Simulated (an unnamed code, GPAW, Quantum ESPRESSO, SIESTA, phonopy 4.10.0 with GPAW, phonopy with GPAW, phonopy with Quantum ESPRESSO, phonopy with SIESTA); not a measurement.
## SrTlI3 (Pm-3m): zone-centre modes from displaced atoms: force constants by phonopy, GPAW LDA szp(dzp)

phonopy 4.10.0 with GPAW 26.7.0; DFT LDA, scalar-relativistic, numerical atomic orbitals (szp(dzp)), GPAW PAW setups.

The structure was built from a prototype and need not be the compound's stable phase.

It takes space group Pm-3m (No. 221, cubic). The conventional cell has a = 6.137 Å, b = 6.137 Å, c = 6.137 Å, α = 90.00°, β = 90.00°, γ = 90.00°. Nearest to Tl lie 12 I at 4.34 Å. Nearest to Sr lie 6 I at 3.07 Å. Nearest to I lie 2 Sr at 3.07 Å. Farther neighbours and most contacts between anions are not listed.

Numbers from this step:

| Quantity | Value |
| --- | --- |
| highest optical zone-centre mode (no LO-TO term) | 183.1 cm⁻¹ |
| lowest optical zone-centre mode | -52.97 cm⁻¹ |

No LO-TO term; unit eigenvectors of the mass-weighted matrix. Modes at Γ, with each element's share of the kinetic energy (negative means imaginary):

```csv
mode,frequency (cm⁻¹),symmetry,Tl %,Sr %,I %
1,-53.0,T1u,52,0,47
2,-53.0,T1u,52,0,47
3,-53.0,T1u,52,0,47
4,-44.4,T2u,0,0,100
5,-44.4,T2u,0,0,100
6,-44.4,T2u,0,0,100
7,-11.5,T1u,17,35,48
8,-11.5,T1u,17,35,48
9,-11.5,T1u,17,35,48
10,0.0,T1u,30,13,57
11,0.0,T1u,30,13,57
12,0.0,T1u,30,13,57
13,183.1,T1u,0,52,48
14,183.1,T1u,0,52,48
15,183.1,T1u,0,52,48
```

The highest optical mode goes from 175 cm⁻¹ in the first level to 183 cm⁻¹ in the same cell.

**Question.** Which input gives these results?

The system, level and task follow from the heading and the kind of results. Meshes, cutoffs and thresholds can't be read from the results; these are the ones that the run used.

phonons.py reads:

```python
import numpy as np
import phonopy

ph = phonopy.load('phonopy_disp.yaml', produce_fc=False, is_nac=False)
f = np.load('forces.npy')
ph.forces = f - f.mean(axis=1, keepdims=True)
ph.produce_force_constants()
ph.symmetrize_force_constants()
ph.run_qpoints([[0, 0, 0]])
print('THz', np.round(ph.qpoints.frequencies[0], 3))
ph.set_irreps([0, 0, 0], degeneracy_tolerance=0.05)
ph.show_irreps()
```

Run with:

```console
python phonons.py
```

Measured cost: 4.3 min on 4 MPI ranks of Arm Neoverse V2, shared host (GPAW, forces on displaced supercells, LDA, SrTlI3, 5 atoms, k-mesh 4×4×4, basis szp(dzp), supercell 1×1×1).

[Host names and launcher messages were left out of these logs when they were recorded.]

[Logs are printed without paths, hosts, clocks, repeated set-up lines and the standing remarks that a program may print on its own settings, such as how far it seeks lower states.]

[Hosts, paths, dates, database ids (printed as entryN), source tags and the programs' standing remarks are cut or masked in the printed files.]

[This study's Quantum ESPRESSO runs used version 7.5.]
